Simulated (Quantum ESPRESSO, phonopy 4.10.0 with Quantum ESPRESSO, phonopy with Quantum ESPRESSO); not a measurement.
# WS2, 2 layers: zone-centre modes from displaced atoms, part 2 of 2

Is this structure of WS2, 2 layers stable at the zone centre?

Quantum ESPRESSO 7.5; DFT LDA, plane waves, GBRV ultrasoft pseudopotentials (first level; the others are named where they enter).

So far. Step 4 (Force constants by phonopy, Quantum ESPRESSO LDA (own …): The lowest optical mode at Γ lies at 20 cm⁻¹. The 3 lowest optical modes, in which whole layers slide or breathe, lie at 20 and 32 cm⁻¹.

### 7. From forces to phonons, Quantum ESPRESSO PBEsol (own cell)

Level of this step: DFT PBEsol, plane waves, GBRV ultrasoft pseudopotentials (phonopy 4.10.0 with Quantum ESPRESSO).

File phonons.py:

```python
import numpy as np
import phonopy

ph = phonopy.load('phonopy_disp.yaml', produce_fc=False, is_nac=False)
f = np.load('forces.npy')
ph.forces = f - f.mean(axis=1, keepdims=True)
ph.produce_force_constants()
ph.symmetrize_force_constants()
ph.run_qpoints([[0, 0, 0]])
print('THz', np.round(ph.qpoints.frequencies[0], 3))
ph.set_irreps([0, 0, 0], degeneracy_tolerance=0.05)
ph.show_irreps()
```

On the command line:

```
python phonons.py
```

The program printed:

```text
THz [-0.    -0.     0.     0.401  0.401  0.611  8.844  8.844  8.863  8.863
 10.648 10.648 10.65  10.65  12.468 12.485 13.106 13.122]

-------------------------------
  Irreducible representations
-------------------------------
q-point: [0. 0. 0.]
Point group: -3m
Point group at q-point: -3m

Original rotation matrices:

     1         2         3         4         5         6
 --------  --------  --------  --------  --------  --------
  1  0  0  -1  0  0   0 -1  0   0  1  0  -1  1  0   1 -1  0
  0  1  0   0 -1  0   1 -1  0  -1  1  0  -1  0  0   1  0  0
  0  0  1   0  0 -1   0  0  1   0  0 -1   0  0  1   0  0 -1

     7         8         9        10        11        12
 --------  --------  --------  --------  --------  --------
  0  1  0   0 -1  0   1 -1  0  -1  1  0  -1  0  0   1  0  0
  1  0  0  -1  0  0   0 -1  0   0  1  0  -1  1  0   1 -1  0
  0  0 -1   0  0  1   0  0 -1   0  0  1   0  0 -1   0  0  1

Transformation matrix:

 1.000  0.000  0.000
 0.000  1.000  0.000
 0.000  0.000  1.000

Rotation matrices after transformation matrix:

     E         i        C3        S6        C3        S6
 --------  --------  --------  --------  --------  --------
  1  0  0  -1  0  0   0 -1  0   0  1  0  -1  1  0   1 -1  0
  0  1  0   0 -1  0   1 -1  0  -1  1  0  -1  0  0   1  0  0
  0  0  1   0  0 -1   0  0  1   0  0 -1   0  0  1   0  0 -1

    C2'       sgd       C2'       sgd       C2'       sgd
 --------  --------  --------  --------  --------  --------
  0  1  0   0 -1  0   1 -1  0  -1  1  0  -1  0  0   1  0  0
  1  0  0  -1  0  0   0 -1  0   0  1  0  -1  1  0   1 -1  0
  0  0 -1   0  0  1   0  0 -1   0  0  1   0  0 -1   0  0  1

Character table:

  1 (  -0.000): Not found. Try adjusting tolerance value in IRREPS.
    ( 3,   0.0) ( 3, 180.0) ( 0,   0.0) ( 0,   0.0) ( 0,   0.0) ( 0,   0.0)
    ( 1, 180.0) ( 1,   0.0) ( 1, 180.0) ( 1,   0.0) ( 1, 180.0) ( 1,   0.0)

  4 (   0.401): Eg
    ( 2,   0.0) ( 2,   0.0) ( 1, 180.0) ( 1, 180.0) ( 1, 180.0) ( 1, 180.0)
    ( 0,   0.0) ( 0,   0.0) ( 0,   0.0) ( 0,   0.0) ( 0,   0.0) ( 0,   0.0)

  6 (   0.611): A1g
    ( 1,   0.0) ( 1,   0.0) ( 1,   0.0) ( 1,   0.0) ( 1,   0.0) ( 1,   0.0)
    ( 1,   0.0) ( 1,   0.0) ( 1,   0.0) ( 1,   0.0) ( 1,   0.0) ( 1,   0.0)

  7 (   8.844): Not found. Try adjusting tolerance value in IRREPS.
    ( 4,   0.0) ( 0,   0.0) ( 2, 180.0) ( 0,   0.0) ( 2, 180.0) ( 0,   0.0)
    ( 0,   0.0) ( 0,   0.0) ( 0,   0.0) ( 0,   0.0) ( 0,   0.0) ( 0,   0.0)

 11 (  10.648): Not found. Try adjusting tolerance value in IRREPS.
    ( 4,   0.0) ( 0,   0.0) ( 2, 180.0) ( 0,   0.0) ( 2, 180.0) ( 0,   0.0)
    ( 0,   0.0) ( 0,   0.0) ( 0,   0.0) ( 0,   0.0) ( 0,   0.0) ( 0,   0.0)

 15 (  12.468): Not found. Try adjusting tolerance value in IRREPS.
    ( 2,   0.0) ( 0,   0.0) ( 2,   0.0) ( 0,   0.0) ( 2,   0.0) ( 0,   0.0)
    ( 0,   0.0) ( 2,   0.0) ( 0,   0.0) ( 2,   0.0) ( 0,   0.0) ( 2,   0.0)

 17 (  13.106): Not found. Try adjusting tolerance value in IRREPS.
    ( 2,   0.0) ( 0,   0.0) ( 2,   0.0) ( 0,   0.0) ( 2,   0.0) ( 0,   0.0)
    ( 0,   0.0) ( 2,   0.0) ( 0,   0.0) ( 2,   0.0) ( 0,   0.0) ( 2,   0.0)
```

Worked out from the results:

| Quantity | Value |
| --- | --- |
| highest optical zone-centre mode (no LO-TO term) | 437.7 cm⁻¹ |
| lowest optical zone-centre mode | 13.37 cm⁻¹ |

No LO-TO term; unit eigenvectors of the mass-weighted matrix. Modes at Γ, with each element's share of the kinetic energy:

| mode | frequency (cm⁻¹) | W % | S % |
| --- | --- | --- | --- |
| 1 | 0.0 | 74 | 26 |
| 2 | 0.0 | 74 | 26 |
| 3 | 0.0 | 74 | 26 |
| 4 | 13.4 | 74 | 26 |
| 5 | 13.4 | 74 | 26 |
| 6 | 20.4 | 74 | 26 |
| 7 | 295.0 | 0 | 100 |
| 8 | 295.0 | 0 | 100 |
| 9 | 295.6 | 0 | 100 |
| 10 | 295.6 | 0 | 100 |
| 11 | 355.2 | 26 | 74 |
| 12 | 355.2 | 26 | 74 |
| 13 | 355.2 | 26 | 74 |
| 14 | 355.2 | 26 | 74 |
| 15 | 415.9 | 0 | 100 |
| 16 | 416.4 | 0 | 100 |
| 17 | 437.2 | 26 | 74 |
| 18 | 437.7 | 26 | 74 |

The highest optical mode goes from 442 cm⁻¹ in the first level to 438 cm⁻¹, in a cell 1.2 % larger, which alone would push it that way. The 3 lowest optical modes, in which whole layers slide or breathe, lie at 13 and 20 cm⁻¹.

### 8. Side by side: Quantum ESPRESSO LDA GBRV ultrasoft 40 (own cell) and Quantum ESPRESSO PBEsol GBRV ultrasoft 40 (own cell)

Modes are matched by rank at each shared wavevector, so modes of unlike symmetry can be paired where their order differs.

Worked out from the results:

* root-mean-square difference: 5.44 cm⁻¹
* largest difference: 11.28 cm⁻¹

The 12 of 15 modes that differ most. Frequencies side by side:

| q (reciprocal lattice) | mode | Quantum ESPRESSO LDA GBRV ultrasoft 40 (own cell) (cm⁻¹) | Quantum ESPRESSO PBEsol GBRV ultrasoft 40 (own cell) (cm⁻¹) |
| --- | --- | --- | --- |
| 0 0 0 | 4 | 20.32 | 13.37 |
| 0 0 0 | 5 | 20.32 | 13.37 |
| 0 0 0 | 6 | 31.67 | 20.39 |
| 0 0 0 | 9 | 299.9 | 295.6 |
| 0 0 0 | 10 | 299.9 | 295.6 |
| 0 0 0 | 11 | 359.6 | 355.2 |
| 0 0 0 | 12 | 359.6 | 355.2 |
| 0 0 0 | 13 | 359.6 | 355.2 |
| 0 0 0 | 14 | 359.6 | 355.2 |
| 0 0 0 | 15 | 419.9 | 415.9 |
| 0 0 0 | 16 | 422 | 416.4 |
| 0 0 0 | 18 | 442.4 | 437.7 |

The largest difference on the solved modes is 11.3 cm⁻¹, 2.6 % of the first level's highest frequency, between 32 and 20 cm⁻¹ as paired by rank.

### 9. The ladder

Results and cost are set side by side.

Optical modes at the zone centre, no LO-TO term; the CPU times of displaced-cell rows hold their relaxation where they had one. Levels:

| level | volume (Å³/atom) | highest (cm⁻¹) | median (cm⁻¹) | lowest optical (cm⁻¹) | imaginary modes | CPU time (s) |
| --- | --- | --- | --- | --- | --- | --- |
| Quantum ESPRESSO LDA GBRV ultrasoft 40 (own cell) | 34.3 | 442.4 | 359.6 | 20.3 | 0 | 5958 |
| Quantum ESPRESSO PBEsol GBRV ultrasoft 40 (own cell) | 34.73 | 437.7 | 355.2 | 13.4 | 0 | 5995 |

The highest mode spans 437.7 to 442.4 cm⁻¹ over the rows.

### 10. Summary of results

| Item | Value |
| --- | --- |
| space group after relaxation | P-3m1 |
| highest and lowest optical mode, Quantum ESPRESSO LDA GBRV ultrasoft 40 (own cell) | 442 and 20 cm⁻¹ |
| highest and lowest optical mode, Quantum ESPRESSO PBEsol GBRV ultrasoft 40 (own cell) | 438 and 13 cm⁻¹ |
| highest optical zone-centre mode (no LO-TO term) (first level) | 442.4 cm⁻¹ |

**Reading.** With Quantum ESPRESSO LDA the optical modes of WS2 at the zone centre run from 20 to 442 cm⁻¹, so it is stable at Γ. Each in its own relaxed cell, Quantum ESPRESSO PBEsol GBRV ultrasoft 40 misses Quantum ESPRESSO LDA GBRV ultrasoft 40 by 1.2 % of its highest frequency (root mean square). The rigid-layer modes lie at 20 and 32 cm⁻¹ with LDA; 13 and 20 cm⁻¹ with PBEsol. The shear modes among them rest on in-plane shifts of a few thousandths of an Å and are less sure than the breathing modes. Where modes are paired by rank, a crossing of modes can hide larger changes than these shares show. No row of the table has an imaginary mode at the zone centre; other wavevectors were not solved. These are harmonic frequencies at zero temperature: anharmonic shifts and linewidths and thermal expansion are left out. Spin-orbit coupling is left out, which can matter for the heavy elements here. The sheet is repeated along c with vacuum between and no cut of the Coulomb interaction. The slab follows the bulk's usual stacking. Volumes include the vacuum, so their changes are changes of area. Without a dispersion term the binding between layers is left to the functional's own error: LDA binds by chance, gradient-corrected functionals hardly bind.

Wall times in the study that this comes from, which may hold more runs than are used here (Quantum ESPRESSO, WS2, 6 atoms, k-mesh 9×9×1), all on 4 threads of Arm Neoverse V1, shared host:

| run | level | supercell | wall time |
| --- | --- | --- | --- |
| relax cell and atoms | LDA | – | 15 min |
| forces on displaced supercells | LDA | 1×1×1 | 9.5 min |
| forces on displaced supercells | PBEsol | 1×1×1 | 9.5 min |

[Host names and launcher messages were left out of these logs when they were recorded.]

[Logs are printed without paths, hosts, clocks, repeated set-up lines and the standing remarks that a program may print on its own settings, such as how far it seeks lower states.]

[Hosts, paths, dates, database ids (printed as entryN), source tags and the programs' standing remarks are cut or masked in the printed files.]
